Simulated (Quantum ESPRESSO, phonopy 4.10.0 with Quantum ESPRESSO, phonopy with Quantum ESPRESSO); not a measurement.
# MoS2, 3 layers: zone-centre modes from displaced atoms, part 2 of 2

Is this structure of MoS2, 3 layers stable at the zone centre?

Quantum ESPRESSO 7.5; DFT PBEsol+D3, plane waves, GBRV ultrasoft pseudopotentials (first level; the others are named where they enter).

So far. Step 4 (Force constants by phonopy, Quantum ESPRESSO PBEsol+D3 …): The lowest optical mode at Γ lies at 22 cm⁻¹. The 6 lowest optical modes, in which whole layers slide or breathe, lie at 22, 28, 34 and 48 cm⁻¹.

## 7. From forces to phonons, Quantum ESPRESSO LDA (own cell)

Level of this step: DFT LDA, scalar-relativistic, plane waves, JTH PAW pseudopotentials (phonopy 4.10.0 with Quantum ESPRESSO).

phonons.py reads:

```python
import numpy as np
import phonopy

ph = phonopy.load('phonopy_disp.yaml', produce_fc=False, is_nac=False)
f = np.load('forces.npy')
ph.forces = f - f.mean(axis=1, keepdims=True)
ph.produce_force_constants()
ph.symmetrize_force_constants()
ph.run_qpoints([[0, 0, 0]])
print('THz', np.round(ph.qpoints.frequencies[0], 3))
ph.set_irreps([0, 0, 0], degeneracy_tolerance=0.05)
ph.show_irreps()
```

Command:

```bash
$ python phonons.py
```

What it wrote:

```text
THz [-0.     0.     0.     0.531  0.531  0.821  0.906  0.906  1.428  8.657
  8.657  8.691  8.691  8.714  8.714 11.675 11.675 11.725 11.725 11.726
 11.726 12.286 12.335 12.378 14.213 14.278 14.278]

-------------------------------
  Irreducible representations
-------------------------------
q-point: [0. 0. 0.]
Point group: -6m2
Point group at q-point: -6m2

Original rotation matrices:

     1         2         3         4         5         6
 --------  --------  --------  --------  --------  --------
  1  0  0  -1  1  0   0 -1  0   1  0  0  -1  1  0   0 -1  0
  0  1  0  -1  0  0   1 -1  0   0  1  0  -1  0  0   1 -1  0
  0  0  1   0  0 -1   0  0  1   0  0 -1   0  0  1   0  0 -1

     7         8         9        10        11        12
 --------  --------  --------  --------  --------  --------
  0 -1  0   1  0  0  -1  1  0   0 -1  0   1  0  0  -1  1  0
 -1  0  0   1 -1  0   0  1  0  -1  0  0   1 -1  0   0  1  0
  0  0 -1   0  0  1   0  0 -1   0  0  1   0  0 -1   0  0  1

Transformation matrix:

 1.000  0.000  0.000
 0.000  1.000  0.000
 0.000  0.000  1.000

Rotation matrices after transformation matrix:

     E        S3        C3        sgh       C3        S3
 --------  --------  --------  --------  --------  --------
  1  0  0  -1  1  0   0 -1  0   1  0  0  -1  1  0   0 -1  0
  0  1  0  -1  0  0   1 -1  0   0  1  0  -1  0  0   1 -1  0
  0  0  1   0  0 -1   0  0  1   0  0 -1   0  0  1   0  0 -1

    C'2       sgv       C'2       sgv       C'2       sgv
 --------  --------  --------  --------  --------  --------
  0 -1  0   1  0  0  -1  1  0   0 -1  0   1  0  0  -1  1  0
 -1  0  0   1 -1  0   0  1  0  -1  0  0   1 -1  0   0  1  0
  0  0 -1   0  0  1   0  0 -1   0  0  1   0  0 -1   0  0  1

Character table:

  1 (  -0.000): Not found. Try adjusting tolerance value in IRREPS.
    ( 3,   0.0) ( 2, 180.0) ( 0,   0.0) ( 1,   0.0) ( 0,   0.0) ( 2, 180.0)
    ( 1, 180.0) ( 1,   0.0) ( 1, 180.0) ( 1,   0.0) ( 1, 180.0) ( 1,   0.0)

  4 (   0.531): E''
    ( 2,   0.0) ( 1,   0.0) ( 1, 180.0) ( 2, 180.0) ( 1, 180.0) ( 1,   0.0)
    ( 0,   0.0) ( 0,   0.0) ( 0,   0.0) ( 0,   0.0) ( 0,   0.0) ( 0,   0.0)

  6 (   0.821): A1'
    ( 1,   0.0) ( 1,   0.0) ( 1,   0.0) ( 1,   0.0) ( 1,   0.0) ( 1,   0.0)
    ( 1,   0.0) ( 1,   0.0) ( 1,   0.0) ( 1,   0.0) ( 1,   0.0) ( 1,   0.0)

  7 (   0.906): E'
    ( 2,   0.0) ( 1, 180.0) ( 1, 180.0) ( 2,   0.0) ( 1, 180.0) ( 1, 180.0)
    ( 0,   0.0) ( 0,   0.0) ( 0,   0.0) ( 0,   0.0) ( 0,   0.0) ( 0,   0.0)

  9 (   1.428): A2''
    ( 1,   0.0) ( 1, 180.0) ( 1,   0.0) ( 1, 180.0) ( 1,   0.0) ( 1, 180.0)
    ( 1, 180.0) ( 1,   0.0) ( 1, 180.0) ( 1,   0.0) ( 1, 180.0) ( 1,   0.0)

 10 (   8.657): Not found. Try adjusting tolerance value in IRREPS.
    ( 6,   0.0) ( 1,   0.0) ( 3, 180.0) ( 2, 180.0) ( 3, 180.0) ( 1,   0.0)
    ( 0,   0.0) ( 0,   0.0) ( 0,   0.0) ( 0,   0.0) ( 0,   0.0) ( 0,   0.0)

 16 (  11.675): E'
    ( 2,   0.0) ( 1, 180.0) ( 1, 180.0) ( 2,   0.0) ( 1, 180.0) ( 1, 180.0)
    ( 0,   0.0) ( 0,   0.0) ( 0,   0.0) ( 0,   0.0) ( 0,   0.0) ( 0,   0.0)

 18 (  11.725): Not found. Try adjusting tolerance value in IRREPS.
    ( 4,   0.0) ( 0,   0.0) ( 2, 180.0) ( 0,   0.0) ( 2, 180.0) ( 0,   0.0)
    ( 0,   0.0) ( 0,   0.0) ( 0,   0.0) ( 0,   0.0) ( 0,   0.0) ( 0,   0.0)

 22 (  12.286): Not found. Try adjusting tolerance value in IRREPS.
    ( 3,   0.0) ( 1,   0.0) ( 3,   0.0) ( 1,   0.0) ( 3,   0.0) ( 1,   0.0)
    ( 1,   0.0) ( 3,   0.0) ( 1,   0.0) ( 3,   0.0) ( 1,   0.0) ( 3,   0.0)

 25 (  14.213): A2''
    ( 1,   0.0) ( 1, 180.0) ( 1,   0.0) ( 1, 180.0) ( 1,   0.0) ( 1, 180.0)
    ( 1, 180.0) ( 1,   0.0) ( 1, 180.0) ( 1,   0.0) ( 1, 180.0) ( 1,   0.0)

 26 (  14.278): Not found. Try adjusting tolerance value in IRREPS.
    ( 2,   0.0) ( 0,   0.0) ( 2,   0.0) ( 0,   0.0) ( 2,   0.0) ( 0,   0.0)
    ( 0,   0.0) ( 2,   0.0) ( 0,   0.0) ( 2,   0.0) ( 0,   0.0) ( 2,   0.0)
```

Worked out from the results:

```
highest optical zone-centre mode (no LO-TO term) : 476.3 cm⁻¹
lowest optical zone-centre mode                  : 17.72 cm⁻¹
```

No LO-TO term; unit eigenvectors of the mass-weighted matrix. Modes at Γ, with each element's share of the kinetic energy:

| mode | frequency (cm⁻¹) | Mo % | S % |
| --- | --- | --- | --- |
| 1 | 0.0 | 60 | 40 |
| 2 | 0.0 | 60 | 40 |
| 3 | 0.0 | 60 | 40 |
| 4 | 17.7 | 60 | 40 |
| 5 | 17.7 | 60 | 40 |
| 6 | 27.4 | 60 | 40 |
| 7 | 30.2 | 60 | 40 |
| 8 | 30.2 | 60 | 40 |
| 9 | 47.6 | 60 | 40 |
| 10 | 288.8 | 0 | 100 |
| 11 | 288.8 | 0 | 100 |
| 12 | 289.9 | 0 | 100 |
| 13 | 289.9 | 0 | 100 |
| 14 | 290.7 | 0 | 100 |
| 15 | 290.7 | 0 | 100 |
| 16 | 389.4 | 40 | 60 |
| 17 | 389.4 | 40 | 60 |
| 18 | 391.1 | 40 | 60 |
| 19 | 391.1 | 40 | 60 |
| 20 | 391.1 | 40 | 60 |
| 21 | 391.1 | 40 | 60 |
| 22 | 409.8 | 0 | 100 |
| 23 | 411.4 | 0 | 100 |
| 24 | 412.9 | 0 | 100 |
| 25 | 474.1 | 40 | 60 |
| 26 | 476.3 | 40 | 60 |
| 27 | 476.3 | 40 | 60 |

The highest optical mode goes from 475.0 cm⁻¹ in the first level to 476.3 cm⁻¹, in a cell 0.4 % smaller. The 6 lowest optical modes, in which whole layers slide or breathe, lie at 18, 27, 30 and 48 cm⁻¹.

## 8. Side by side: Quantum ESPRESSO PBEsol+D3 GBRV ultrasoft 40 (own cell) and Quantum ESPRESSO LDA JTH PAW 40 (own cell)

Modes are matched by rank at each shared wavevector, so modes of unlike symmetry can be paired where their order differs.

Numbers from this step:

```
root-mean-square difference : 2.21 cm⁻¹
largest difference          : 4.08 cm⁻¹
```

The 12 of 24 modes that differ most. Frequencies side by side:

| q (reciprocal lattice) | mode | Quantum ESPRESSO PBEsol+D3 GBRV ultrasoft 40 (own cell) (cm⁻¹) | Quantum ESPRESSO LDA JTH PAW 40 (own cell) (cm⁻¹) |
| --- | --- | --- | --- |
| 0 0 0 | 4 | 21.58 | 17.72 |
| 0 0 0 | 5 | 21.58 | 17.72 |
| 0 0 0 | 7 | 34.31 | 30.23 |
| 0 0 0 | 8 | 34.31 | 30.23 |
| 0 0 0 | 12 | 288.3 | 289.9 |
| 0 0 0 | 13 | 288.3 | 289.9 |
| 0 0 0 | 18 | 389.4 | 391.1 |
| 0 0 0 | 19 | 389.4 | 391.1 |
| 0 0 0 | 22 | 406.7 | 409.8 |
| 0 0 0 | 23 | 408.5 | 411.4 |
| 0 0 0 | 24 | 411.1 | 412.9 |
| 0 0 0 | 26 | 474.6 | 476.3 |

The largest difference on the solved modes is 4.1 cm⁻¹, 0.86 % of the first level's highest frequency, between 34 and 30 cm⁻¹ as paired by rank.

## 9. The ladder

Results and cost are set side by side.

Optical modes at the zone centre, no LO-TO term; the CPU times of displaced-cell rows hold their relaxation where they had one. Levels:

| level | volume (Å³/atom) | highest (cm⁻¹) | median (cm⁻¹) | lowest optical (cm⁻¹) | imaginary modes | CPU time (s) |
| --- | --- | --- | --- | --- | --- | --- |
| Quantum ESPRESSO PBEsol+D3 GBRV ultrasoft 40 (own cell) | 28.66 | 475 | 339 | 21.6 | 0 | 15702 |
| Quantum ESPRESSO LDA JTH PAW 40 (own cell) | 28.54 | 476.3 | 340.1 | 17.7 | 0 | 9076 |

The highest mode spans 475.0 to 476.3 cm⁻¹ over the rows.

## 10. Outcome

| Quantity | Value |
| --- | --- |
| space group after relaxation | P-6m2 |
| highest and lowest optical mode, Quantum ESPRESSO PBEsol+D3 GBRV ultrasoft 40 (own cell) | 475 and 22 cm⁻¹ |
| highest and lowest optical mode, Quantum ESPRESSO LDA JTH PAW 40 (own cell) | 476 and 18 cm⁻¹ |
| highest optical zone-centre mode (no LO-TO term) (first level) | 475.0 cm⁻¹ |

In words: With Quantum ESPRESSO PBEsol+D3 the optical modes of MoS2 at the zone centre run from 22 to 475 cm⁻¹, so it is stable at Γ. Each in its own relaxed cell, Quantum ESPRESSO LDA JTH PAW 40 misses Quantum ESPRESSO PBEsol+D3 GBRV ultrasoft 40 by 0.47 % of its highest frequency (root mean square). The rigid-layer modes lie at 22, 28, 34 and 48 cm⁻¹ with PBEsol+D3; 18, 27, 30 and 48 cm⁻¹ with LDA. The shear modes among them rest on in-plane shifts of a few thousandths of an Å and are less sure than the breathing modes. Where modes are paired by rank, a crossing of modes can hide larger changes than these shares show. No row of the table has an imaginary mode at the zone centre; other wavevectors were not solved. These are harmonic frequencies at zero temperature: anharmonic shifts and linewidths and thermal expansion are left out. The sheet is repeated along c with vacuum between and no cut of the Coulomb interaction. The slab follows the bulk's usual stacking. Volumes include the vacuum, so their changes are changes of area. Without a dispersion term the binding between layers is left to the functional's own error: LDA binds by chance, gradient-corrected functionals hardly bind.

Measured cost of this study's runs, whether or not they are used above (Quantum ESPRESSO, MoS2, 9 atoms, k-mesh 9×9×1), all on 16 threads of Arm Neoverse V2, shared host:

| run | level | supercell | wall time |
| --- | --- | --- | --- |
| relax cell and atoms | PBEsol+D3 | – | 9.3 min |
| forces on displaced supercells | PBEsol+D3 | 1×1×1 | 7.2 min |
| forces on displaced supercells | LDA | 1×1×1 | 6.3 min |

[Host names and launcher messages were left out of these logs when they were recorded.]

[Logs are printed without paths, hosts, clocks, repeated set-up lines and the standing remarks that a program may print on its own settings, such as how far it seeks lower states.]

[Hosts, paths, dates, database ids (printed as entryN), source tags and the programs' standing remarks are cut or masked in the printed files.]
